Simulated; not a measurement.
Records of electronic-structure calculations.

```
! title: BaMg2AsP (built on the sites of a database entry of BaMg2P2): phonons and vibrational spectra
! method: DFT PBEsol, scalar-relativistic, plane waves, PAW
! program: unnamed code
! settings of one run: cutoff 420 eV, 6×6×4 k-mesh, 3×3×2 q-mesh, fixed occupations
! cost: 4 runs, 4.2 min in all on 8 threads of Intel Xeon Platinum 8559C (Emerald Rapids), shared host (the runs of this entry)
! notes: The structure was built from a prototype and need not be the compound’s stable phase. The program’s warnings: phonon interpolation lacks quadrupole term. The program warns that the interpolation holds no quadrupole term, so branches close to Γ can be off in this crystal. Spin-orbit coupling is left out, which can matter for the heavy elements here. The starting cell was built on a prototype and not taken from a measurement, so the phase need not exist. With the macroscopic field of the longitudinal modes the top of the zone-centre spectrum lies at 333 cm⁻¹, against 292 cm⁻¹ without it. [rest of the remark cut]
! space group after relaxation (within 0.01 Å): P3m1
! volume per atom: 25.4 Å³
! gap on the k-mesh: 1.04 eV
! highest optical mode at the zone centre (no LO-TO term): 292 cm⁻¹
! top of the zone-centre spectrum with the field: 333 cm⁻¹
! lowest optical zone-centre mode: 94.0 cm⁻¹
! mean high-frequency dielectric constant: 9.03
! mean static dielectric constant: 16.3
! largest Born charge (third of the trace): -3.18 e
! lowest mode on the q mesh (acoustic modes at Γ apart): 56.6 cm⁻¹
! highest frequency on the path or at a solved wavevector: 334 cm⁻¹
! zero-point energy per atom: 33.8 meV
! heat capacity at 300 K: 23.2 J/(mol atoms K)
! vibrational entropy at 300 K: 32.2 J/(mol atoms K)
! Debye temperature (second moment): 368 K
! imaginary modes on the 3×3×2 q mesh: none
CELL_PARAMETERS angstrom
4.40299 0.00000 0.00000
-2.20149 3.81310 0.00000
0.00000 0.00000 7.57578
ATOMIC_POSITIONS crystal
Ba 0.00000 0.00000 0.00450
Mg 0.66667 0.33333 0.37234
Mg 0.33333 0.66667 0.62006
As 0.66667 0.33333 0.72990
P 0.33333 0.66667 0.27321
```

[Logs are printed without paths, hosts, clocks, repeated set-up lines and the standing remarks that a program may print on its own settings, such as how far it seeks lower states.]

[Hosts, paths, dates, database ids (printed as entryN), source tags and the programs' standing remarks are cut or masked in the printed files.]
